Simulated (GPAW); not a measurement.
Consider diamond-type (Si)1-x(Ge)x, x = 0.125.

```cif
data_structure
_symmetry_space_group_name_H-M 'P 1'
_symmetry_Int_Tables_number 1
_cell_length_a 7.7207
_cell_length_b 7.7207
_cell_length_c 7.7207
_cell_angle_alpha 60.000
_cell_angle_beta 60.000
_cell_angle_gamma 60.000
_cell_volume 325.43
loop_
_atom_site_label
_atom_site_type_symbol
_atom_site_fract_x
_atom_site_fract_y
_atom_site_fract_z
_atom_site_occupancy
Si1 Si 0.99833 0.00032 0.00052 1
Si2 Si 0.12697 0.12180 0.12216 1
Ge3 Ge 0.00107 0.00011 0.50040 1
Si4 Si 0.12783 0.12636 0.62721 1
Ge5 Ge 0.00010 0.50005 0.00082 1
Si6 Si 0.12576 0.62693 0.12815 1
Si7 Si 0.99941 0.49971 0.50158 1
Si8 Si 0.12805 0.62183 0.62255 1
Si9 Si 0.49869 0.00116 0.99904 1
Si10 Si 0.62324 0.12625 0.12455 1
Si11 Si 0.50106 0.99987 0.49956 1
Si12 Si 0.62120 0.12681 0.62564 1
Si13 Si 0.49907 0.50111 0.00059 1
Si14 Si 0.62016 0.62769 0.12622 1
Si15 Si 0.49978 0.50029 0.49967 1
Si16 Si 0.62430 0.62497 0.62559 1
```

Absorber: atom 1, with 1 Si at 2.34 Å, 2 Si at 2.35 Å and 1 Si at 2.36 Å (tetrahedral). Method: GPAW, PBE, excited-electron core hole (neutral cell), 16-atom cell with 7.7 Å between holes, 4×4×4 k points, dipole transitions, Gaussian full width 0.9 eV up to 4 eV, rising linearly to 3.5 eV at 25 eV.

Question: Predict the near-edge structure at the Si K edge.

Main maxima up to 24 eV above the zero (height): 1.7 eV (1.38), 3.7 eV (1.71), 6.9 eV (1.38), 9.6 eV (1.21), 13.0 eV (1.14) and 17.4 eV (0.87). A K edge sees empty p states on the absorber. The total-energy difference is 1851.62 eV. One term is added: -14.97 eV, since the hole is spin-paired here and a spin-polarised one costs that much less in the free atom (computed apart). The photon energy is then 1836.65 eV. The tabulated edge of the element is 1839 eV. The functional leaves an error of a few eV in such absolute values.

The Si K spectrum (energy from the bottom of the conduction band, which holds the excited electron; intensity scaled to a mean of 1 over the first 20 eV):

```csv
E (eV),isotropic,ε ∥ x,ε ∥ y
-2.0,0.00,0.00,0.00
-1.5,0.00,0.00,0.00
-1.0,0.00,0.00,0.00
-0.5,0.01,0.02,0.01
0.0,0.15,0.17,0.14
0.5,0.54,0.59,0.52
1.0,1.00,1.02,0.99
1.5,1.34,1.36,1.33
2.0,1.27,1.26,1.27
2.5,1.16,1.10,1.18
3.0,1.45,1.38,1.49
3.5,1.69,1.63,1.72
4.0,1.61,1.58,1.62
4.5,1.18,1.20,1.17
5.0,0.96,1.01,0.94
5.5,0.83,0.87,0.82
6.0,0.84,0.85,0.84
6.5,1.21,1.22,1.20
7.0,1.36,1.40,1.34
7.5,1.04,1.08,1.02
8.0,0.78,0.81,0.76
8.5,0.83,0.84,0.82
9.0,1.06,1.06,1.06
9.5,1.21,1.19,1.22
10.0,1.14,1.11,1.16
10.5,1.00,0.97,1.01
11.0,0.90,0.89,0.91
11.5,0.91,0.90,0.91
12.0,0.99,0.99,1.00
12.5,1.09,1.07,1.10
13.0,1.14,1.11,1.15
13.5,1.09,1.07,1.11
14.0,0.98,0.97,0.98
14.5,0.84,0.84,0.85
15.0,0.75,0.74,0.75
15.5,0.72,0.71,0.73
16.0,0.76,0.73,0.77
16.5,0.81,0.78,0.83
17.0,0.86,0.83,0.87
17.5,0.87,0.85,0.87
18.0,0.84,0.84,0.84
18.5,0.80,0.82,0.80
19.0,0.78,0.80,0.77
19.5,0.77,0.79,0.76
20.0,0.76,0.78,0.76
20.5,0.76,0.77,0.75
21.0,0.74,0.75,0.74
21.5,0.71,0.72,0.71
22.0,0.68,0.69,0.67
22.5,0.65,0.66,0.65
23.0,0.65,0.65,0.65
23.5,0.67,0.67,0.67
24.0,0.71,0.71,0.71
24.5,0.77,0.77,0.77
25.0,0.83,0.83,0.83
25.5,0.88,0.88,0.88
```

The mesh is coarse (0.25 Å⁻¹ between points), so small maxima may be mesh ripples. Lifetime broadening is put in by hand, and intensities beyond about 20 eV depend on it and on the partial waves; weight that the partial waves miss at high energy is lost.

Measured cost of the runs behind these results (GPAW, PBE, Si7Ge, 16 atoms, k-mesh 3×3×3, cutoff 400 eV), all on 4 MPI ranks of Arm Neoverse V2, shared host:

| run | spectrum's k-mesh | empty bands | core hole | wall time |
| --- | --- | --- | --- | --- |
| SCF | – | – | – | 29 s |
| core-level spectrum | 4×4×4 | 167 | XCH | 4.3 min |

[Banner, clock and machine lines of the logs are left out without a mark of their own.]

[Logs are printed without paths, hosts, clocks, repeated set-up lines and the standing remarks that a program may print on its own settings, such as how far it seeks lower states.]

[Hosts, paths, dates, database ids (printed as entryN), source tags and the programs' standing remarks are cut or masked in the printed files.]

[Lists of maxima count a maximum above −3 eV only where it reaches 4 % of the highest in the window and stands out from its surroundings by 2 % of it (1.5 % where it reaches 55 %); shoulders and weaker maxima are passed over, and of the rest the first, up to two pre-edge ones and the few strongest are named.]
